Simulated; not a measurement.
# Charge trapping in a frame of liquid HfO2 from 3173 K (135 atoms), part 3 of 4

Does an extra electron or hole in a frame of liquid HfO2 from 3173 K (135 atoms) stay spread out, or do the atoms trap it?

Kohn-Sham DFT, r2SCAN, PAW (set soft_1), plane waves.

The cell: 45 Hf and 90 O. The network of bonds at the start is that of the classical potential that made the cell. Sampling is at Γ alone, for a cell whose shortest periodic width is 12 Å. Spin–orbit coupling is left out. The liquid is relaxed first.

So far. Step 7 (An extra electron, levels at the relaxed geometry): The distance from Hf41 to O131 changes most, from 2.48 Å in the neutral cell to 2.25 Å. Step 8 (Neutral at the geometry of the electron): Neutral at the geometry of the electron: the energy stands 0.952 eV above that of the reference.

### 10. HSE06, neutral at the geometry of the electron

Level of this step: Kohn-Sham DFT, HSE06, PAW (set soft_1), plane waves.

A hybrid functional cuts the self-interaction that spreads charges out.

File input.yaml:

```yaml
crystal:
  lattice:
    - [12.4477, 0.0, 0.0]
    - [0.0, 12.4477, 0.0]
    - [0.0, 0.0, 12.4477]
  atoms:
    [... the 135 atom lines of step 7 ...]
kpoints:
  mp_grid: { grid: [1, 1, 1] }
hamiltonian:
  xc: hse06
  pseudopotentials: { kind: paw, paw: { folder: soft_1 } }
scf:
  occupations: { method: fixed }
output:
  forces: true
  stress: true
  populations: true
  dos:
    method: { smearing: { sigma: 0.1 } }
    de: 0.1
    projected: { site_lists: { Hf: [Hf], O: [O] } }
  eigenvalues: true
```

On the command line:

```console
> dft run input.yaml --threads 32 --pin off --max-ram 143360MiB --backend cuda --events-out ev --progress --plain --runs-dir out
```

Numbers of over 12 decimals in the logs are rounded to 6 here.

What it wrote:

```text
[...]
davidson cushion auto → on  (no smearing: the cushion is to keep the highest requested band from converging to the state above it; pin scf.eigensolver.cushion to override)
[...]
Crystal: 135 atoms, lattice volume = 1928.712 Å³
Basis set: ecut = 420 eV, 37561 PW (Γ), exchange–correlation on 180×180×180 points (8 copies of the dense FFT grid, shifted against one another)
Bands: 1026, of which v1, the nominal top of the filled ones, is band 855 counted from 1 (854 counted from 0)
Symmetry: 1 space group operations
[...]
k-points: 1
[...]
SCF iter   1: F=—  HF=-758819.509153 eV  |F-HF|=—  |Δ(HF+E_count)|=         —  Δρ=8.14e-2  dr2=1.24e2  ethr=1.00e-1  ⟨swp⟩=4.0  Hψ=2981  notcnv=0
[...]
SCF iter   2: F=—  HF=-758789.698097 eV  |F-HF|=—  |Δ(HF+E_count)|=    2.98e1  Δρ=4.08e-2  dr2=3.60e1  ethr=7.26e-3  ⟨swp⟩=4.0  Hψ=3093  notcnv=0
[...]
SCF iter   9: F=-758782.617848 eV  HF=-758782.618099 eV  |F-HF|=2.51e-4  |Δ(HF+E_count)|=   4.77e-5  Δρ=1.47e-4  dr2=3.46e-4  ethr=5.15e-8  ⟨swp⟩=3.0  Hψ=2795  notcnv=0
SCF 1 stopped early in 9 iterations: F = -758782.617848 eV  dr2 = 3.46e-4
[...]
Exchange kernel: α = 0.2500, screened, ω = 0.2079 Å⁻¹, Wigner–Seitz truncation, v(0) = 990.2174 eV·Å³, q-mesh 1×1×1, nearest image of the exchange supercell L = 12.45 Å, pair-density grid 60×60×60, without the augmentation charges, whose exchange is taken in its separable form (sized by the pseudopotential files, [...]
Frozen-core exchange: fock
SCF iter   1: F=—  HF=-758784.379095 eV  |F-HF|=—  |Δ(HF+E_count)|=         —  Δρ=1.09e-2  dr2=2.94e0  ethr=2.03e-7  ⟨swp⟩=9.0  Hψ=7128  notcnv=0  reapply=1
[...]
SCF iter   2: F=—  HF=-758781.806354 eV  |F-HF|=—  |Δ(HF+E_count)|=    2.57e0  Δρ=7.10e-3  dr2=7.13e-1  ethr=2.03e-7  ⟨swp⟩=5.0  Hψ=5066  notcnv=0
[...]
SCF iter   8: F=-758782.456044 eV  HF=-758782.456122 eV  |F-HF|=7.71e-5  |Δ(HF+E_count)|=   2.81e-4  Δρ=5.95e-5  dr2=1.38e-4  ethr=6.29e-8  ⟨swp⟩=3.0  Hψ=2555  notcnv=0
SCF 2 stopped early in 8 iterations: F = -758782.456044 eV  dr2 = 1.38e-4
  Residual-converged pass: ⟨swp⟩=4.0  Hψ=3777  notcnv=0  max |occ|·‖R‖ = 3.8e-6 eV (tolerance 6.7e-6 eV)  dr2=1.37e-4  dr2_onsite=9.00e-6  max |Δocc| = 0.0e0
[...]
hybrid outer 1: dexx = +8.932e-1 eV, tail = 2.10e-2 eV
[...]
Frozen-core exchange: fock
SCF iter   1: F=—  HF=-758782.409017 eV  |F-HF|=—  |Δ(HF+E_count)|=         —  Δρ=1.55e-4  dr2=3.56e-4  ethr=6.14e-6  ⟨swp⟩=3.0  Hψ=2273  notcnv=0
[...]
SCF iter   9: F=-758782.409207 eV  HF=-758782.409207 eV  |F-HF|=1.63e-9  |Δ(HF+E_count)|=   8.38e-9  Δρ=3.78e-7  dr2=1.48e-9  ethr=2.84e-11 (applied; sched 1.00e-12)  ⟨swp⟩=2.0  Hψ=2262  notcnv=0
SCF 3 converged in 9 iterations: F = -758782.409207 eV  dr2 = 1.48e-9
[...]
Frozen-core exchange: fock
SCF iter   1: F=—  HF=-758782.409190 eV  |F-HF|=—  |Δ(HF+E_count)|=         —  Δρ=2.33e-6  dr2=1.29e-7  ethr=7.62e-10  ⟨swp⟩=9.0  Hψ=3808  notcnv=0  reapply=1
[...]
SCF iter   2: F=—  HF=-758782.409190 eV  |F-HF|=—  |Δ(HF+E_count)|=   6.98e-9  Δρ=8.33e-7  dr2=1.51e-8  ethr=1.55e-11 (applied; sched 5.99e-12)  ⟨swp⟩=4.0  Hψ=2637  notcnv=0
SCF iter   3: F=-758782.409191 eV  HF=-758782.409191 eV  |F-HF|=4.19e-9  |Δ(HF+E_count)|=   5.74e-8  Δρ=6.10e-7  dr2=5.42e-9  ethr=2.01e-11 (applied; sched 1.00e-12)  ⟨swp⟩=11.0  Hψ=2622  notcnv=0
SCF 4 converged in 3 iterations: F = -758782.409191 eV  dr2 = 5.42e-9
[...]
hybrid SCF converged: 3 outer / 20 inner (+9 warm-up), last move |dexx| = 6.08e-8 eV, tail = 1.88e-8 eV
Stability not checked: this state was not tested for a lower state beside it, because the functional holds exact exchange (a hybrid, or Hartree-Fock), whose exchange loop this test does not read (fock_operator; see scf.lower_state_search)
Free energy (F): -758782.409191 eV
Frozen-core exchange: fock
[...]
Internal energy: -758782.409191 eV  (E = F + TS)
E sigma→0 (E₀):  -758782.409191 eV
Fermi energy:    8.549225 eV
[...]
--- Forces (eV/Å), atoms counted from 1 ---
[... 135 lines of forces left out ...]
  max |Σ_I F_I| component: 8.17e-5 eV/Å
--- Stress (GPa, compression-positive) ---
       -5.922216       0.119454       0.474280
        0.119454      -9.171698      -1.362681
        0.474280      -1.362681      -5.685017
  P = ⅓ Tr σ = -6.9263 GPa (-69.263 kbar)
--- Band table (eV) ---
[... left out ...]
--- Löwdin populations: 135 sites ---
  site symbol       q [e]
[... 135 lines, one an atom, left out ...]
  spilling = 0.003166 (of n_electrons = 1710.000000)
```

Wall time 38 s (1 × NVIDIA GB200 with 32 threads of Arm Neoverse V2, shared host); peak memory 10 GiB.

### 11. An extra hole, atoms held

The electron count changes by one with the atoms held: a vertical process, on a uniform background, with spin and a narrow Fermi–Dirac smearing. Its energy against the neutral cell hangs on the program's zero of potential.

This step: Kohn-Sham DFT, r2SCAN, PAW (set soft_1), plane waves.

File input.yaml:

```yaml
crystal:
  lattice:
    - [12.4477, 0.0, 0.0]
    - [0.0, 12.4477, 0.0]
    - [0.0, 0.0, 12.4477]
  atoms:
    [... the 135 atom lines of step 4 ...]
total_charge: 1
kpoints:
  mp_grid: { grid: [1, 1, 1] }
hamiltonian:
  xc: r2scan
  pseudopotentials: { kind: paw, paw: { folder: soft_1 } }
scf:
  occupations: { method: fermi_dirac, width: 0.01 }
  lower_state_search: "off"
output:
  forces: true
  stress: true
  populations: true
  dos:
    method: { smearing: { sigma: 0.1 } }
    de: 0.1
    projected: { site_lists: { Hf: [Hf], O: [O] } }
  eigenvalues: true
  write_density: true
  write_potential: true
  volumetric_format: npy
magnetization:
  spin_polarized: true
  initial_magnetization: 1
```

What it wrote:

```text
[...]
Crystal: 135 atoms, lattice volume = 1928.712 Å³
Basis set: ecut = 500 eV, 49029 PW (Γ), exchange–correlation on 384×384×384 points (64 copies of the dense FFT grid, shifted against one another)
Bands: 1026, of which v1, the nominal top of the filled ones, is band 855 counted from 1 (854 counted from 0)
Symmetry: 1 space group operations
[...]
k-points: 1
[...]
Starting moments: Σ|m| = 1 μB on 135 of 135 sites
[...]
SCF iter   1: F=-759386.971918 eV  HF=-759472.702928 eV  |F-HF|=8.57e1  |Δ(HF+E_count)|=         —  Δρ=4.37e-2 (↑4.26e-2 ↓4.37e-2)  dr2=1.34e2  dr2_τ=1.75e0  dr2_m=1.69e-1  M=1.000 μB ∫|m|=1.132 μB  β_m=1.00  ethr=3.10e-3  ⟨swp⟩=6.0  Hψ=6304  notcnv=0  defer=280
[...]
SCF iter   3: F=-759434.314781 eV  HF=-759446.516774 eV  |F-HF|=1.22e1  |Δ(HF+E_count)|=    4.24e0  Δρ=2.09e-2 (↑2.07e-2 ↓2.09e-2)  dr2=3.36e1  dr2_τ=3.75e-1  dr2_m=2.76e-2  M=0.989 μB ∫|m|=1.223 μB  β_m=0.30  ethr=3.10e-3  ⟨swp⟩=2.0  Hψ=1742  notcnv=0  defer=330  κ⁻¹=1.0e0(r=1)
[...]
SCF iter   8: F=-759442.522500 eV  HF=-759442.973994 eV  |F-HF|=4.51e-1  |Δ(HF+E_count)|=   1.50e-1  Δρ=3.77e-3 (↑2.04e-3 ↓3.77e-3)  dr2=7.29e-1  dr2_τ=4.82e-3  dr2_m=3.00e-2  M=1.000 μB ∫|m|=1.233 μB  β_m=1.20  ethr=6.46e-5  ⟨swp⟩=3.5  Hψ=1765  notcnv=0  defer=326
[...]
SCF iter   9: F=-759442.781109 eV  HF=-759442.915814 eV  |F-HF|=1.35e-1  |Δ(HF+E_count)|=   5.82e-2  Δρ=3.47e-3 (↑1.63e-3 ↓3.47e-3)  dr2=3.46e-1  dr2_τ=1.07e-2  dr2_m=6.54e-2  M=0.994 μB ∫|m|=1.270 μB  β_m=1.20  ethr=4.27e-5  ⟨swp⟩=4.5  Hψ=3356  notcnv=0  defer=326  κ⁻¹=1.0e0(r=1)
[...]
SCF 1 converged in 27 iterations: F = -759442.958664 eV  dr2 = 1.61e-8
[...]
SCF converged after 27 iterations
[...]
Free energy (F): -759442.958664 eV
[...]
Internal energy: -759442.951782 eV  (E = F + TS)
E sigma→0 (E₀):  -759442.955223 eV
Entropy (-TS):   -0.006881 eV (-0.051 meV/atom)
Fermi energy:    8.928017 eV
[...]
Σ components = -759442.958664   (vs F -759442.958664, Δ=0.00e0)
--- Forces (eV/Å), atoms counted from 1 ---
[... 135 lines of forces left out ...]
  max |Σ_I F_I| component: 1.01e-4 eV/Å
--- Stress (GPa, compression-positive) ---
       -6.190050      -0.054846       0.419381
       -0.054847      -9.046609      -1.205077
        0.419382      -1.205077      -5.975316
  P = ⅓ Tr σ = -7.0707 GPa (-70.707 kbar)
--- Band table (eV) ---
[... left out ...]
--- Löwdin populations: 135 sites ---
  site symbol       q [e]    m [muB]
[... 135 lines, one an atom, left out ...]
  spilling = 0.002942 (of n_electrons = 1709.000000)
```

It took 9.3 s on 1 × NVIDIA GB200 with 32 threads; peak memory 3.4 GiB.

An extra hole, atoms held: the energy stands 9.03 eV below that of the reference, with a moment of 1.00 μB.

The levels nearest the highest filled one (over half full), pooled over k-points and spins:

| level less the highest filled one (eV) | occupation |
| --- | --- |
| -0.0836 | 1 |
| -0.0657 | 1 |
| -0.0331 | 0.996 |
| 0 | 0.9 |
| 0.0435 | 0.104 |
| 4.36 | 0 |
| 4.36 | 0 |
| 4.51 | 0 |

### 12. An extra hole, atoms relaxed

The atoms now respond to the charge; the energy gained comes from screening by the atoms, from trapping if the charge localises, and from any strain left in the reference.

input.yaml, the sections that differ from step 11:

```yaml
output:
  forces: true
relax:
  f_tol: 0.05
  max_steps: 90
# crystal, total_charge, kpoints, hamiltonian, scf, magnetization: as in step 11
```

What it wrote:

```text
[...]
Crystal: 135 atoms, lattice volume = 1928.712 Å³
Basis set: ecut = 500 eV, 49029 PW (Γ), exchange–correlation on 384×384×384 points (64 copies of the dense FFT grid, shifted against one another)
Bands: 1026, of which v1, the nominal top of the filled ones, is band 855 counted from 1 (854 counted from 0)
Symmetry: 1 space group operations
[...]
k-points: 1
[...]
Starting moments: Σ|m| = 1 μB on 135 of 135 sites
[...]
SCF iter   1: F=-759386.971892 eV  HF=-759472.702922 eV  |F-HF|=8.57e1  |Δ(HF+E_count)|=         —  Δρ=4.37e-2 (↑4.26e-2 ↓4.37e-2)  dr2=1.34e2  dr2_τ=1.75e0  dr2_m=1.69e-1  M=1.000 μB ∫|m|=1.132 μB  β_m=1.00  ethr=3.10e-3  ⟨swp⟩=6.0  Hψ=6304  notcnv=0  defer=280
[...]
SCF iter   3: F=-759434.313989 eV  HF=-759446.516555 eV  |F-HF|=1.22e1  |Δ(HF+E_count)|=    4.24e0  Δρ=2.09e-2 (↑2.07e-2 ↓2.09e-2)  dr2=3.36e1  dr2_τ=3.75e-1  dr2_m=2.76e-2  M=0.989 μB ∫|m|=1.223 μB  β_m=0.30  ethr=3.10e-3  ⟨swp⟩=2.0  Hψ=1742  notcnv=0  defer=330  κ⁻¹=1.0e0(r=1)
[...]
SCF iter   8: F=-759442.522558 eV  HF=-759442.974027 eV  |F-HF|=4.51e-1  |Δ(HF+E_count)|=   1.50e-1  Δρ=3.77e-3 (↑2.04e-3 ↓3.77e-3)  dr2=7.29e-1  dr2_τ=4.81e-3  dr2_m=3.00e-2  M=1.000 μB ∫|m|=1.233 μB  β_m=1.20  ethr=6.46e-5  ⟨swp⟩=3.5  Hψ=1766  notcnv=0  defer=326
[...]
SCF iter   9: F=-759442.780996 eV  HF=-759442.915775 eV  |F-HF|=1.35e-1  |Δ(HF+E_count)|=   5.83e-2  Δρ=3.47e-3 (↑1.63e-3 ↓3.47e-3)  dr2=3.46e-1  dr2_τ=1.07e-2  dr2_m=6.54e-2  M=0.994 μB ∫|m|=1.270 μB  β_m=1.20  ethr=4.27e-5  ⟨swp⟩=4.5  Hψ=3356  notcnv=0  defer=326  κ⁻¹=1.0e0(r=1)
[...]
SCF 1 converged in 20 iterations: F = -759442.958654 eV  dr2 = 1.78e-5
[...]
relax step   2: F+E_penalty+E_count = -759443.08238785 eV  Δ(F+E_penalty+E_count) = -1.237e-1 eV  max|allowed force component| = 3.292e-1 eV/Å  Δτ_max = 0.0586 Å  (12 SCF iters, dr2 threshold 3.63e-5 eV, accepted)
[... from here on, the SCF cycles and remarks between the steps are left out ...]
relax step   5: F+E_penalty+E_count = -759443.14478522 eV  Δ(F+E_penalty+E_count) = -2.177e-2 eV  max|allowed force component| = 1.270e-1 eV/Å  Δτ_max = 0.0466 Å  (17 SCF iters, accepted)
relax step   8: F+E_penalty+E_count = -759443.10498586 eV  Δ(F+E_penalty+E_count) = +5.500e-2 eV  max|allowed force component| = 4.071e-1 eV/Å  Δτ_max = 0.0732 Å  (16 SCF iters, rejected (line search))
relax step  11: F+E_penalty+E_count = -759443.21693358 eV  Δ(F+E_penalty+E_count) = -1.701e-2 eV  max|allowed force component| = 8.838e-2 eV/Å  Δτ_max = 0.0359 Å  (13 SCF iters, accepted)
relax step  14: F+E_penalty+E_count = -759443.24727510 eV  Δ(F+E_penalty+E_count) = -9.230e-3 eV  max|allowed force component| = 8.293e-2 eV/Å  Δτ_max = 0.0617 Å  (9 SCF iters, dr2 threshold 1.05e-5 eV, accepted)
relax step  17: F+E_penalty+E_count = -759443.30509277 eV  Δ(F+E_penalty+E_count) = -2.686e-2 eV  max|allowed force component| = 1.908e-1 eV/Å  Δτ_max = 0.0438 Å  (8 SCF iters, dr2 threshold 1.00e-4 eV, accepted)
relax step  20: F+E_penalty+E_count = -759443.28958367 eV  Δ(F+E_penalty+E_count) = +4.297e-2 eV  max|allowed force component| = 3.432e-1 eV/Å  Δτ_max = 0.1137 Å  (10 SCF iters, dr2 threshold 6.29e-6 eV, rejected (line search))
relax step  22: F+E_penalty+E_count = -759443.34536867 eV  Δ(F+E_penalty+E_count) = -1.656e-3 eV  max|allowed force component| = 3.934e-2 eV/Å  Δτ_max = 0.0125 Å  (10 SCF iters, accepted)
[...]
Free energy (F): -759443.345369 eV
[...]
Internal energy: -759443.345369 eV  (E = F + TS)
E sigma→0 (E₀):  -759443.345369 eV
Fermi energy:    9.697224 eV
[...]
Σ components = -759443.345369   (vs F -759443.345369, Δ=0.00e0)
--- Forces (eV/Å), atoms counted from 1 ---
[... 135 lines of forces left out ...]
  max |Σ_I F_I| component: 1.10e-4 eV/Å
--- Relaxed structure (22 steps of the walk, 17 accepted, 0 SCFs on fresh bases) ---
  F+E_penalty+E_count = -759443.34536867 eV   max|allowed force component| = 3.934e-2 eV/Å
  atoms:
[... 135 atom lines left out ...]
```

Run time: 69 s. Hardware: 1 × NVIDIA GB200 with 32 threads; peak memory 1.8 GiB; 2.9 min of CPU time.

The relaxation converged after 22 steps, 0.387 eV below its start, with a largest force component of 0.039 eV/Å.

An extra hole, atoms relaxed: the energy stands 9.42 eV below that of the reference, with a moment of 1.00 μB.

### 13. An extra hole, levels at the relaxed geometry

A single point at the new geometry gives levels and spin density.

Input and log are left out; they have the form of those shown for this kind of step.

Elapsed: 7.9 s, on 1 × NVIDIA GB200 with 32 threads of Arm Neoverse V2, shared host; peak memory 3.6 GiB; 45 s of CPU time.

An extra hole, levels at the relaxed geometry: the energy stands 9.42 eV below that of the reference, with a moment of 1.00 μB.

The surroundings of O80, which holds the most spin, nearest first, numbered as they follow in the input and with coordinates relative to it.

| atom | x | y | z | distance (Å) | Löwdin charge (e) | moment (μB) |
| --- | --- | --- | --- | --- | --- | --- |
| O80 | 0.00 | 0.00 | 0.00 | 0.00 | -0.47 | 0.66 |
| Hf8 | 0.62 | 1.88 | 0.73 | 2.11 | 1.53 | -0.01 |
| Hf38 | -0.47 | -1.40 | -1.53 | 2.13 | 1.55 | -0.01 |
| O132 | -1.37 | 1.93 | 0.29 | 2.38 | -0.62 | 0.21 |
| O66 | -1.58 | 0.28 | -2.16 | 2.69 | -0.73 | 0.02 |
| O109 | 2.29 | 1.50 | -0.52 | 2.79 | -0.67 | 0.00 |
| O73 | 0.73 | -2.73 | -0.76 | 2.93 | -0.66 | 0.04 |
| O69 | 1.60 | 1.09 | 2.24 | 2.96 | -0.64 | 0.01 |
| O92 | 0.55 | -1.03 | -3.23 | 3.43 | -0.72 | 0.00 |
| Hf29 | -1.35 | 2.66 | -1.71 | 3.43 | 1.53 | 0.00 |
| O112 | 0.50 | 3.35 | -0.81 | 3.48 | -0.73 | 0.00 |
| O67 | -2.30 | -2.66 | 0.32 | 3.53 | -0.75 | 0.00 |
| O79 | 0.33 | 1.95 | -2.95 | 3.55 | -0.71 | 0.00 |

The distance from O80 to O132 changes most, from 2.82 Å in the neutral cell to 2.38 Å.

The levels nearest the highest filled one (over half full), pooled over k-points and spins:

| level less the highest filled one (eV) | occupation |
| --- | --- |
| -0.0815 | 1 |
| -0.0735 | 1 |
| -0.004 | 1 |
| 0 | 1 |
| 1.33 | 0 |
| 4.20 | 0 |
| 4.20 | 0 |
| 4.34 | 0 |

### 14. Neutral at the geometry of the hole

The neutral cell at the new geometry gives the energy of that geometry without the charge.

Input and log are left out; they have the form of those shown for this kind of step.

Wall time 3.7 s (1 × NVIDIA GB200 with 32 threads of Arm Neoverse V2, shared host); peak memory 1.7 GiB.

That memory is the host's; the program planned 8.1 GiB on the GPU.

Neutral at the geometry of the hole: the energy stands 1.41 eV above that of the reference.

### 15. HSE06, an extra hole at its relaxed geometry

A hybrid functional cuts the self-interaction that spreads charges out.

This step: Kohn-Sham DFT, HSE06, PAW (set soft_1), plane waves.

File input.yaml:

```yaml
crystal:
  lattice:
    - [12.4477, 0.0, 0.0]
    - [0.0, 12.4477, 0.0]
    - [0.0, 0.0, 12.4477]
  atoms:
    - { symbol: Hf, position: [0.05363, 0.97699, 0.74332] }
    - { symbol: Hf, position: [0.83501, 0.25012, 0.06796] }
    - { symbol: Hf, position: [0.3714, 0.15132, 0.25967] }
    - { symbol: Hf, position: [0.16913, 0.52587, 0.8529] }
    - { symbol: Hf, position: [0.02569, 0.24804, 0.79097] }
    - { symbol: Hf, position: [0.4167, 0.92674, 0.10623] }
    [... 123 atom lines left out ...]
    - { symbol: O, position: [0.19724, 0.57406, 0.47602] }
    - { symbol: O, position: [0.36142, 0.79333, 0.2112] }
    - { symbol: O, position: [0.22443, 0.958, 0.69215] }
    - { symbol: O, position: [0.73417, 0.05594, 0.32279] }
    - { symbol: O, position: [0.72029, 0.4394, 0.56692] }
    - { symbol: O, position: [0.97701, 0.51679, 0.59003] }
total_charge: 1
kpoints:
  mp_grid: { grid: [1, 1, 1] }
hamiltonian:
  xc: hse06
  pseudopotentials: { kind: paw, paw: { folder: soft_1 } }
scf:
  occupations: { method: fermi_dirac, width: 0.01 }
  lower_state_search: "off"
output:
  forces: true
  stress: true
  populations: true
  dos:
    method: { smearing: { sigma: 0.1 } }
    de: 0.1
    projected: { site_lists: { Hf: [Hf], O: [O] } }
  eigenvalues: true
magnetization:
  spin_polarized: true
  initial_magnetization: 1
```

What it wrote:

```text
[...]
Crystal: 135 atoms, lattice volume = 1928.712 Å³
Basis set: ecut = 420 eV, 37561 PW (Γ), exchange–correlation on 180×180×180 points (8 copies of the dense FFT grid, shifted against one another)
Bands: 1026, of which v1, the nominal top of the filled ones, is band 855 counted from 1 (854 counted from 0)
Symmetry: 1 space group operations
[...]
k-points: 1
[...]
Starting moments: Σ|m| = 1 μB on 135 of 135 sites
[...]
hybrid outer 1: dexx = +9.678e-1 eV, tail = 2.14e-2 eV
[...]
SCF 4 converged in 8 iterations: F = -758792.812317 eV  dr2 = 6.14e-11
[...]
Free energy (F): -758792.812317 eV
Frozen-core exchange: fock
[...]
Internal energy: -758792.812317 eV  (E = F + TS)
E sigma→0 (E₀):  -758792.812317 eV
Fermi energy:    9.649822 eV
[...]
Σ components = -758792.812317   (vs F -758792.812317, Δ=0.00e0)
--- Forces (eV/Å), atoms counted from 1 ---
[... 135 lines of forces left out ...]
  max |Σ_I F_I| component: 5.76e-5 eV/Å
--- Stress (GPa, compression-positive) ---
       -6.368048      -0.016873       0.344880
       -0.016872      -9.786657      -1.404803
        0.344881      -1.404803      -5.880986
  P = ⅓ Tr σ = -7.3452 GPa (-73.452 kbar)
--- Band table (eV) ---
[... left out ...]
--- Löwdin populations: 135 sites ---
  site symbol       q [e]    m [muB]
[... 135 lines, one an atom, left out ...]
  spilling = 0.003144 (of n_electrons = 1709.000000)
```

Elapsed: 74 s, on 1 × NVIDIA GB200 with 32 threads; peak memory 11 GiB.

The levels nearest the highest filled one (over half full), pooled over k-points and spins:

| level less the highest filled one (eV) | occupation |
| --- | --- |
| -0.0986 | 1 |
| -0.0731 | 1 |
| -0.0112 | 1 |
| 0 | 1 |
| 2.58 | 0 |
| 5.24 | 0 |
| 5.24 | 0 |
| 5.43 | 0 |

### 16. HSE06, neutral at the geometry of the hole

A hybrid functional cuts the self-interaction that spreads charges out.

Input and log are left out; they have the form of those shown for this kind of step.

Wall time 38 s (1 × NVIDIA GB200 with 32 threads of Arm Neoverse V2, shared host); peak memory 10 GiB; 10 min of CPU time.

(Continued in part 4 of 4.)

[Logs are printed without paths, hosts, clocks, repeated set-up lines and the standing remarks that a program may print on its own settings, such as how far it seeks lower states.]

[Hosts, paths, dates, database ids (printed as entryN), source tags and the programs' standing remarks are cut or masked in the printed files.]
